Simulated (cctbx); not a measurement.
**Symmetry from intensities**

Cell: a = 10.9560 Å, b = 10.9560 Å, c = 10.9560 Å, α = 90.00°, β = 90.00°, γ = 90.00°. Expected content of the cell: Co28 Fe64 Ti24.

Simulated single-crystal data (cctbx): Ag Kα, λ = 0.56087 Å, to d = 0.75 Å, 80 % of the full sphere, strongest reflection 70000 counts, noise from counting, a 1.5 % proportional error and a noise floor of 2 counts (s.d.); no absorption, some extinction.

Tests on the unmerged data give:

```text
10521 reflections to d = 0.751 A
centring   violations  <I/sigma> of those
    A          0 of  5225     -0.0
    B          0 of  5306     -0.0
    C          0 of  5241     -0.0
    I       1156 of  5304      6.1
    R       1626 of  6990      6.4
    F          0 of  7886     -0.0
Laue class    unique    Rint  (classes that these axes allow; Friedel mates merged)
F m m m           481   0.018
F m -3            166   0.019
F m -3 m          115   0.019
space group    extra absences  I>4sigma  <I/sigma>
F 4 3 2                 0          0         -  acentric
F -4 3 m                0          0         -  acentric
F m -3 m                0          0         -  centric
Wilson B = 0.85 A^2   <|E^2-1|> = 0.799 (0.968 centric, 0.736 acentric)   E^2>4: 1.7 %
shell (A)         n   <I/sigma>
 6.33 - 1.50     22    108.5
 1.50 - 1.19     16    133.3
 1.19 - 1.04     14    135.0
 1.04 - 0.95     12    120.2
 0.95 - 0.88     14     96.3
 0.88 - 0.83     11    123.8
 0.83 - 0.79     10    150.3
 0.79 - 0.75     16     72.7
```

**Question.** What are the lattice type, the Laue class and the likely space group?

The reflections that A, B, C and F centring forbids are absent (⟨I/σ⟩ near 0), so the lattice is F. F holds A, B and C together.

Rint stays low (0.018) up to F m -3 m, the highest class in these axes.

3 settings pass the absence test. No glide or screw absences show, which leaves F 4 3 2, F -4 3 m and F m -3 m.

⟨|E²−1|⟩ = 0.799 leans to a non-centrosymmetric structure. Here that hint misleads: the statistic assumes many like atoms on general positions, and few, heavy or special-position atoms break it. The Wilson B of 0.85 Å² means U ≈ 0.0108 Å².

The true group is Fm-3m (no. 225), Laue class m-3m, centrosymmetric. The tables only narrow the choice to the tied entries; cell content, site symmetry and trial solutions must settle it.

The model was made for the exercise: a known structure type with other elements put in, its volume estimated, not relaxed; displacement parameters are assumed.

Cost of the run (cctbx, space-group search, Ti6Fe16Co7): 0.4 s of wall time on 1 thread of Arm Neoverse V1, shared host.

[Logs are printed without paths, hosts, clocks, repeated set-up lines and the standing remarks that a program may print on its own settings, such as how far it seeks lower states.]
